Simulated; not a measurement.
## Changed inputs in constrained RPA: VSe2 (1T sheet)

Aim: hold the target of a cRPA run on VSe2 (1T sheet) and move one thing at a time.

Method: constrained RPA on PBE, plane waves, PAW.

## Step 1: The structure

The cell holds 3 atoms: 1 V and 2 Se. Its edges and angles: a = 3.330 Å, b = 3.330 Å, c = 29.711 Å, α = 90.0°, β = 90.0°, γ = 120.0°. Vacuum lies along c.

As a file:

```cif
data_structure
_symmetry_space_group_name_H-M 'P 1'
_symmetry_Int_Tables_number 1
_cell_length_a 3.3304
_cell_length_b 3.3304
_cell_length_c 29.7114
_cell_angle_alpha 90.000
_cell_angle_beta 90.000
_cell_angle_gamma 120.000
_cell_volume 285.40
loop_
_atom_site_label
_atom_site_type_symbol
_atom_site_fract_x
_atom_site_fract_y
_atom_site_fract_z
_atom_site_occupancy
V1 V 0.00000 0.00000 0.31900 1
Se2 Se 0.33333 0.66667 0.37216 1
Se3 Se 0.66667 0.33333 0.26583 1
```

The structure was relaxed with PBE. The structure was generated from a model, not taken from a measurement. The runs that relaxed it are not among those shown. The program's search for lower electronic states was switched off, so nothing shows that the state found is the lowest. The default PAW set here is soft_2. Its files were made with PBE. The Coulomb interaction is cut off across the vacuum.

## Step 2: Base: V t2g + anion p, bands v7 to c2, 6×6×1 mesh, medium accuracy

Constrained RPA screens the interaction with every transition except those inside the target bands, which a later many-body model would treat itself.

The input, input.yaml:

```yaml
crystal:
  lattice:
    - [0.0, -2.3549637, 2.3549637]
    - [2.3549637, 0.0, -2.3549637]
    - [17.15388013, 17.15388013, 17.15388013]
  atoms:
    - { symbol: V, position: [0.0, 0.0, 0.318997104] }
    - { symbol: Se, position: [0.3333333333, 0.6666666667, 0.3721625762] }
    - { symbol: Se, position: [0.6666666667, 0.3333333333, 0.2658316319] }
  periodic: [true, true, false]
kpoints:
  mp_grid: { grid: [12, 12, 1] }
hamiltonian:
  xc: pbe
scf:
  occupations: { method: gaussian, width: 0.08 }
  n_extra_bands: 19
  max_iter: 150
  lower_state_search: "off"
output:
  crpa:
    kmesh: [6, 6, 1]
    target_bands: [v7, c2]
    projections:
      - { species: V, l: d, shell: 3, orbitals: [dxz, dyz, dxy] }
      - { species: Se, l: p, shell: 4 }
  local_orbitals:
    kmesh: [12, 12, 1]
    orbitals:
      - { species: V, l: d, shell: 3, orbitals: [dxz, dyz, dxy] }
      - { species: Se, l: p, shell: 4 }
    window: { bands: [v7, c2] }
    seedname: lo
```

The run is started by

```
$ dft run input.yaml --threads 8 --pin off --max-ram 14745MiB --backend cpu --events-out ev --progress --plain --runs-dir out
```

Numbers of over 12 decimals in the logs are rounded to 6 here.

Log:

```text
scf.n_extra_bands = 19 over 23 filled bands (N_el = 45.0): the run solves 42 bands
Engine: dft, aarch64-unknown-linux-gnu
Pseudopotentials: kind: paw
Pseudopotential: V, paw, valence charge 13, recommended cutoff 420 eV (normal), V.paw
Pseudopotential: Se, paw, valence charge 16, recommended cutoff 420 eV (normal), Se.paw
Functional definition: PBE
  parameter kappa = 0.804
  parameter beta = 0.066725
  exchange = pbe_x(kappa = kappa, mu = beta*pi^2/3)
  correlation = pbe_c(beta = beta)
Crystal: 3 atoms, lattice volume = 285.399 Å³
Basis set: ecut = 420 eV, 5655 PW (Γ)
Bands: 42, of which v1, the nominal top of the filled ones, is band 23 counted from 1 (22 counted from 0)
Symmetry: 12 space group operations
Space group: P-3m1 (ITA 164), of the structure as read, at distance tolerance 6.6e-5 Å
k-points: 19 of 144
Non-local potential: V, projectors of the file, l = 0: 3, l = 1: 2, l = 2: 3, l = 3: 1
Non-local potential: Se, projectors of the file, l = 0: 2, l = 1: 2, l = 2: 3, l = 3: 1
PAW form: soft (Blöchl's): semilocal exchange-correlation on the pseudo side does not see the compensation charge
PAW one-centre angular grid: V, 590 points (default); XC on 64 Gauss nodes
PAW one-centre angular grid: Se, 590 points (default); XC on 64 Gauss nodes
Initial density: superposition of atomic densities (neutral atoms: chi_scale 0, normalization atom), corrected by the library's trained network
Initial wavefunctions: pseudopotential atomic-orbital guess
Functional: x = pbe(κ = 0.804, μ = 0.219515), c = pbe(β = 0.066725)
SCF iter   1: F=—  HF=-13852.648882 eV  |F-HF|=—  |Δ(HF+E_count)|=         —  Δρ=1.60e-3  dr2=5.94e-3  ethr=1.77e-3  ⟨swp⟩=10.7  Hψ=5163  notcnv=0  defer=129
preconditioner: auto → LDOS  [metal: Δε(μ)=0.050 eV  Ē_g=12.565 eV  σ=0.080 eV  W_gap=0.34  n_scr=18 (ndim 8)  ℏωp=9.1 eV  f_vac=0.767  D(μ)=2.97/eV (n_scr^D=12)  β→1.0]
SCF iter   2: F=—  HF=-13852.645012 eV  |F-HF|=—  |Δ(HF+E_count)|=   3.87e-3  Δρ=9.81e-4  dr2=2.51e-3  ethr=1.32e-5  ⟨swp⟩=3.8  Hψ=1663  notcnv=0  defer=273
SCF iter   3: F=—  HF=-13852.644502 eV  |F-HF|=—  |Δ(HF+E_count)|=   5.10e-4  Δρ=4.85e-4  dr2=9.11e-4  ethr=5.57e-6  ⟨swp⟩=3.6  Hψ=1077  notcnv=0  defer=273
SCF iter   4: F=—  HF=-13852.644472 eV  |F-HF|=—  |Δ(HF+E_count)|=   3.03e-5  Δρ=1.86e-4  dr2=7.46e-5  ethr=2.02e-6  ⟨swp⟩=1.6  Hψ=566  notcnv=0  defer=273
SCF iter   5: F=—  HF=-13852.644466 eV  |F-HF|=—  |Δ(HF+E_count)|=   5.88e-6  Δρ=4.20e-5  dr2=4.93e-6  ethr=1.66e-7  ⟨swp⟩=2.4  Hψ=834  notcnv=0  defer=273
SCF iter   6: F=—  HF=-13852.644466 eV  |F-HF|=—  |Δ(HF+E_count)|=   2.93e-7  Δρ=9.91e-6  dr2=3.43e-7  ethr=1.09e-8  ⟨swp⟩=2.9  Hψ=834  notcnv=0  defer=273
[...]
cRPA screening: q 26/36 (q-point 12)
cRPA screening: q 28/36 (q-point 15)
cRPA screening: q 30/36 (q-point 16)
cRPA screening: q 34/36 (q-point 17)
cRPA screening: q 36/36 (q-point 22)
SCF converged after 7 iterations
Free energy (F): -13852.644466 eV
Harris-Foulkes:  -13852.644466 eV  (|F-HF|=1.02e-8)
Internal energy: -13852.634800 eV  (E = F + TS)
E sigma→0 (E₀):  -13852.639633 eV
Entropy (-TS):   -0.009667 eV (-3.222 meV/atom)
Fermi energy:    -5.048761 eV
--- Per-component energies (eV) ---
  E_band       = -1626.644727
  E_kinetic    = 572.446180
  E_local      = -116314.642262  (includes V_loc(G=0)·N_el)
  E_nonlocal   = -1237.061022
  E_hartree    = 57736.933432
  E_xc         = -338.901889
  E_vxc        = -361.745883  (∫ρ·V_xc dr)
  E_paw        = -4935.091389  (= ΣΔE_a)
  E_vpaw       = 240.501359  (= ΣTr[D̂ρ^β])
  E_aug_tail   = -0.000874  (compensation charges beyond the density's cutoff)
  E_ewald      = 50663.683025
  E_smearing   = -0.009667  (= −TS)
  E_closure    = 0.000000  (closes the sum)
  Σ components = -13852.644466   (vs F -13852.644466, Δ=0.00e0)
--- Band table (eV; the first three rows and the last of 19) ---
  k-point 0: bands = [... 19 lower, -7.0670, -5.0756, -5.0756, -4.9648, -4.0888, -4.0888, -1.6623, -1.6623, ... 15 higher]
  k-point 1: bands = [... 19 lower, -6.6721, -5.5209, -5.2973, -5.0199, -4.1404, -3.9461, -2.1307, -1.7593, ... 15 higher]
  k-point 2: bands = [... 19 lower, -6.7794, -6.3751, -5.6716, -5.1252, -4.1013, -3.8027, -2.7999, -1.9315, ... 15 higher]
  k-point 18: bands = [... 19 lower, -8.3106, -7.6975, -7.6975, -4.1832, -4.1506, -4.1506, -2.5497, -2.5497, ... 15 higher]
  the weakly bound empty levels are not read free of the cell's end (no_gap_told)
--- cRPA (band scheme, projected local orbitals): target bands 17..25 (1-based), 9 Wannier function(s), 6×6×1 mesh, 50 bands' worth read of 55 solved, ecut_chi 136.0 eV, v(q+G=0) probe_charge, pair densities all_electron ---
  χ-basis size per q: N_G = 1011..1053
  window electrons = 13.0000, filled by tetrahedron_uncorrected; constrained ε̄⁻¹(q = 0, 0) head = 0.636348; min gauge Gram eig = 0.3426
  Kanamori averages over each shell's own Wannier functions (sites counted from 0, functions from 1):
  Each shell's averages of U are screened by what lies outside the whole window alone: parameters of one model of all the shells.
    Site 0, 3D, 3 of 5 d orbitals (Wannier functions 1, 2, 3; wannier90's mr 2, 3, 5):
      screened: U = 4.6097 eV, U' = 3.6163 eV, J = 0.4900 eV
      screened, to within: U = 1.3e-2 eV, U' = 1.3e-2 eV, J = 9.5e-4 eV
      bare: V = 17.3766 eV, V' = 16.1026 eV, J = 0.6280 eV
    Site 1, 4P, 3 of 3 p orbitals (Wannier functions 4, 5, 6; wannier90's mr 1, 2, 3):
      screened: U = 4.0660 eV, U' = 3.2015 eV, J = 0.3170 eV
      screened, to within: U = 8.7e-3 eV, U' = 8.7e-3 eV, J = 8.9e-4 eV
      bare: V = 10.7196 eV, V' = 9.1578 eV, J = 0.5085 eV
    Site 2, 4P, 3 of 3 p orbitals (Wannier functions 7, 8, 9; wannier90's mr 1, 2, 3):
      screened: U = 4.0660 eV, U' = 3.2015 eV, J = 0.3170 eV
      screened, to within: U = 8.7e-3 eV, U' = 8.7e-3 eV, J = 8.9e-4 eV
      bare: V = 10.7196 eV, V' = 9.1578 eV, J = 0.5085 eV
  Hermiticity witness max|P − P†| over intra, direct and exchange elements: 1.42e-14 eV (screened), 5.38e-17 eV (bare)
  Reality witness max|Im| over intra, direct and exchange elements: 1.85e-12 eV (screened), 5.88e-12 eV (bare)
```

It took 2.9 min on 8 threads of Arm Neoverse V2, shared host; peak memory 2.8 GiB.

Reading the cycles: dr2 is the Hartree energy of the density residual (eV), the measure of convergence; HF is the Harris–Foulkes estimate of the energy, which meets the free energy F at convergence.

This step gave:

| Item | Value |
| --- | --- |
| U | 4.610 eV |
| U prime (inter-orbital) | 3.616 eV |
| J | 0.4900 eV |
| bare V | 17.38 eV |
| bare J | 0.6280 eV |
| stated bound on U | 0.01288 eV |
| U over bare V | 0.2653 |
| electrons in the window | 13.00 |
| head of the constrained inverse dielectric matrix | 0.6363 |
| least eigenvalue of the projection's overlap | 0.3426 |
| target functions | 9 |
| bands in the sums | 50 |
| r.m.s. miss of the model bands | 0.001530 eV |
| width of the target bands | 7.103 eV |
| weight of the projected orbitals in the window | 0.9587 |

On the V t2g shell, screening brings the on-site interaction from 17.4 eV down to U = 4.61 eV.

## Step 3: Changed: 9×9×1 mesh

Edit input.yaml of step 2 so:

```diff
@@ -21,3 +21,3 @@
   crpa:
-    kmesh: [6, 6, 1]
+    kmesh: [9, 9, 1]
     target_bands: [v7, c2]
@@ -26,8 +26 @@
       - { species: Se, l: p, shell: 4 }
-  local_orbitals:
-    kmesh: [12, 12, 1]
-    orbitals:
-      - { species: V, l: d, shell: 3, orbitals: [dxz, dyz, dxy] }
-      - { species: Se, l: p, shell: 4 }
-    window: { bands: [v7, c2] }
-    seedname: lo
```

Log:

```text
[...]
Crystal: 3 atoms, lattice volume = 285.399 Å³
Basis set: ecut = 420 eV, 5655 PW (Γ)
Bands: 42, of which v1, the nominal top of the filled ones, is band 23 counted from 1 (22 counted from 0)
Symmetry: 12 space group operations
[...]
k-points: 19 of 144
[...]
SCF iter   1: F=—  HF=-13852.648882 eV  |F-HF|=—  |Δ(HF+E_count)|=         —  Δρ=1.60e-3  dr2=5.94e-3  ethr=1.77e-3  ⟨swp⟩=10.7  Hψ=5163  notcnv=0  defer=129
[...]
SCF iter   7: F=-13852.644466 eV  HF=-13852.644466 eV  |F-HF|=1.02e-8  |Δ(HF+E_count)|=   1.13e-7  Δρ=1.16e-6  dr2=6.30e-9  ethr=2.22e-10  ⟨swp⟩=17.7  Hψ=5836  notcnv=0
SCF 1 converged in 7 iterations: F = -13852.644466 eV  dr2 = 6.30e-9
[...]
NSCF: frozen V_eff on 12 k-points
[...]
cRPA screening: q 1/81
cRPA screening: q 2/81
cRPA screening: q 6/81 (q-point 3)
cRPA screening: q 10/81 (q-point 4)
cRPA screening: q 14/81 (q-point 5)
[...]
k-point 18: bands = [... 19 lower, -8.3106, -7.6975, -7.6975, -4.1832, -4.1506, -4.1506, -2.5497, -2.5497, ... 15 higher]
  the weakly bound empty levels are not read free of the cell's end (no_gap_told)
[...]
χ-basis size per q: N_G = 1013..1053
[...]
Site 0, 3D, 3 of 5 d orbitals (Wannier functions 1, 2, 3; wannier90's mr 2, 3, 5):
      screened: U = 4.6290 eV, U' = 3.6339 eV, J = 0.4910 eV
      screened, to within: U = 1.2e-2 eV, U' = 1.2e-2 eV, J = 8.9e-4 eV
      bare: V = 17.3912 eV, V' = 16.1154 eV, J = 0.6288 eV
    Site 1, 4P, 3 of 3 p orbitals (Wannier functions 4, 5, 6; wannier90's mr 1, 2, 3):
      screened: U = 4.0772 eV, U' = 3.2146 eV, J = 0.3166 eV
      screened, to within: U = 7.6e-3 eV, U' = 7.6e-3 eV, J = 8.0e-4 eV
      bare: V = 10.6965 eV, V' = 9.1365 eV, J = 0.5079 eV
    Site 2, 4P, 3 of 3 p orbitals (Wannier functions 7, 8, 9; wannier90's mr 1, 2, 3):
      screened: U = 4.0772 eV, U' = 3.2146 eV, J = 0.3166 eV
      screened, to within: U = 7.6e-3 eV, U' = 7.6e-3 eV, J = 8.0e-4 eV
      bare: V = 10.6965 eV, V' = 9.1365 eV, J = 0.5079 eV
[...]
[key lines of the parts left out:]
SCF converged after 7 iterations
Free energy (F): -13852.644466 eV
Fermi energy:    -5.048761 eV
```

Run time: 12 min. Hardware: 8 threads; peak memory 3 GiB; 1.6 h of CPU time.

Numbers from this step:

- U: 4.629 eV
- U prime (inter-orbital): 3.634 eV
- J: 0.4910 eV
- bare V: 17.39 eV
- bare J: 0.6288 eV
- stated bound on U: 0.01144 eV
- U over bare V: 0.2662
- electrons in the window: 13.00
- head of the constrained inverse dielectric matrix: 0.6663
- least eigenvalue of the projection's overlap: 0.3426
- target functions: 9
- bands in the sums: 50
- width of the target bands: 7.103 eV
- weight of the projected orbitals in the window: 0.9587

On the V t2g shell, screening brings the on-site interaction from 17.4 eV down to U = 4.63 eV.

## Step 4: Changed: 3×3×1 mesh

Edit input.yaml of step 3 so:

```diff
@@ -21,3 +21,3 @@
   crpa:
-    kmesh: [9, 9, 1]
+    kmesh: [3, 3, 1]
     target_bands: [v7, c2]
```

Log:

```text
[...]
Crystal: 3 atoms, lattice volume = 285.399 Å³
Basis set: ecut = 420 eV, 5655 PW (Γ)
Bands: 42, of which v1, the nominal top of the filled ones, is band 23 counted from 1 (22 counted from 0)
Symmetry: 12 space group operations
[...]
k-points: 19 of 144
[...]
screened: U = 4.3696 eV, U' = 3.5083 eV, J = 0.3160 eV
      screened, to within: U = 1.2e-2 eV, U' = 1.2e-2 eV, J = 1.1e-3 eV
      bare: V = 10.8158 eV, V' = 9.2586 eV, J = 0.5043 eV
    Site 2, 4P, 3 of 3 p orbitals (Wannier functions 7, 8, 9; wannier90's mr 1, 2, 3):
      screened: U = 4.3696 eV, U' = 3.5083 eV, J = 0.3160 eV
      screened, to within: U = 1.2e-2 eV, U' = 1.2e-2 eV, J = 1.1e-3 eV
      bare: V = 10.8158 eV, V' = 9.2586 eV, J = 0.5043 eV
[...]
[key lines of the parts left out:]
SCF converged after 7 iterations
Free energy (F): -13852.644466 eV
Fermi energy:    -5.048761 eV
```

It took 31 s on 8 threads; peak memory 2.5 GiB; 3.7 min of CPU time.

Numbers from this step:

* U: 4.890 eV
* U prime (inter-orbital): 3.901 eV
* J: 0.4881 eV
* bare V: 17.40 eV
* bare J: 0.6264 eV
* stated bound on U: 0.01538 eV
* U over bare V: 0.2811
* electrons in the window: 13.00
* head of the constrained inverse dielectric matrix: 0.6658
* least eigenvalue of the projection's overlap: 0.3426
* target functions: 9
* bands in the sums: 50
* width of the target bands: 7.103 eV
* weight of the projected orbitals in the window: 0.9587

On the V t2g shell, screening brings the on-site interaction from 17.4 eV down to U = 4.89 eV.

## Step 5: Changed: accuracy high

Edit input.yaml of step 4 so:

```diff
@@ -21,3 +21,3 @@
   crpa:
-    kmesh: [3, 3, 1]
+    kmesh: [6, 6, 1]
     target_bands: [v7, c2]
@@ -26 +26,2 @@
       - { species: Se, l: p, shell: 4 }
+    accuracy: high
```

Log:

```text
[...]
Crystal: 3 atoms, lattice volume = 285.399 Å³
Basis set: ecut = 420 eV, 5655 PW (Γ)
Bands: 42, of which v1, the nominal top of the filled ones, is band 23 counted from 1 (22 counted from 0)
Symmetry: 12 space group operations
[...]
k-points: 19 of 144
[...]
screened: U = 4.0666 eV, U' = 3.2019 eV, J = 0.3171 eV
      screened, to within: U = 7.1e-4 eV, U' = 7.1e-4 eV, J = 8.9e-5 eV
      bare: V = 10.7196 eV, V' = 9.1578 eV, J = 0.5085 eV
    Site 2, 4P, 3 of 3 p orbitals (Wannier functions 7, 8, 9; wannier90's mr 1, 2, 3):
      screened: U = 4.0666 eV, U' = 3.2019 eV, J = 0.3171 eV
      screened, to within: U = 7.1e-4 eV, U' = 7.1e-4 eV, J = 8.9e-5 eV
      bare: V = 10.7196 eV, V' = 9.1578 eV, J = 0.5085 eV
[...]
[key lines of the parts left out:]
SCF converged after 7 iterations
Free energy (F): -13852.644466 eV
Fermi energy:    -5.048761 eV
```

Run time: 5.1 min. Hardware: 8 threads; peak memory 2.9 GiB.

This step gave:

| Item | Value |
| --- | --- |
| U | 4.611 eV |
| U prime (inter-orbital) | 3.618 eV |
| J | 0.4901 eV |
| bare V | 17.38 eV |
| bare J | 0.6280 eV |
| stated bound on U | 8.47e-4 eV |
| U over bare V | 0.2654 |
| electrons in the window | 13.00 |
| head of the constrained inverse dielectric matrix | 0.6364 |
| least eigenvalue of the projection's overlap | 0.3426 |
| target functions | 9 |
| bands in the sums | 50 |
| width of the target bands | 7.103 eV |
| weight of the projected orbitals in the window | 0.9587 |

On the V t2g shell, screening brings the on-site interaction from 17.4 eV down to U = 4.61 eV.

## Step 6: Changed: smooth pair densities

Edit input.yaml of step 5 so:

```diff
@@ -26,2 +26,2 @@
       - { species: Se, l: p, shell: 4 }
-    accuracy: high
+    pair_densities: pseudo
```

Log:

```text
[...]
Crystal: 3 atoms, lattice volume = 285.399 Å³
Basis set: ecut = 420 eV, 5655 PW (Γ)
Bands: 42, of which v1, the nominal top of the filled ones, is band 23 counted from 1 (22 counted from 0)
Symmetry: 12 space group operations
[...]
k-points: 19 of 144
[...]
screened, sum over states alone: U = 4.3607 eV, U' = 3.2760 eV, J = 0.3973 eV
      bare: V = 10.7196 eV, V' = 9.1578 eV, J = 0.5085 eV
    Site 2, 4P, 3 of 3 p orbitals (Wannier functions 7, 8, 9; wannier90's mr 1, 2, 3):
      screened: U = 4.0742 eV, U' = 3.2006 eV, J = 0.3208 eV
      screened, to within: U = 6.5e-3 eV, U' = 6.5e-3 eV, J = 4.5e-4 eV
      screened, sum over states alone: U = 4.3607 eV, U' = 3.2760 eV, J = 0.3973 eV
      bare: V = 10.7196 eV, V' = 9.1578 eV, J = 0.5085 eV
[...]
[key lines of the parts left out:]
SCF converged after 7 iterations
Free energy (F): -13852.644466 eV
Fermi energy:    -5.048761 eV
```

Elapsed: 2.7 min, on 8 threads; peak memory 2.5 GiB; 20 min of CPU time.

This step gave:

- U: 4.637 eV
- U prime (inter-orbital): 3.613 eV
- J: 0.5054 eV
- bare V: 17.38 eV
- bare J: 0.6280 eV
- stated bound on U: 0.01273 eV
- U over bare V: 0.2669
- electrons in the window: 13.00
- head of the constrained inverse dielectric matrix: 0.6365
- least eigenvalue of the projection's overlap: 0.3426
- target functions: 9
- bands in the sums: 50
- width of the target bands: 7.103 eV
- weight of the projected orbitals in the window: 0.9587

On the V t2g shell, screening brings the on-site interaction from 17.4 eV down to U = 4.64 eV.

[end of part 1 of 2]

[Paths, hosts, dates, memory and timing lines, banners, echoed tables and standing remarks are left out of the program output.]

[Logs are printed without paths, hosts, clocks, repeated set-up lines and the standing remarks that a program may print on its own settings, such as how far it seeks lower states.]

[Runs of the session that timed out or met a known fault of the program may be left out.]

[Hosts, paths, dates, database ids (printed as entryN), source tags and the programs' standing remarks are cut or masked in the printed files.]
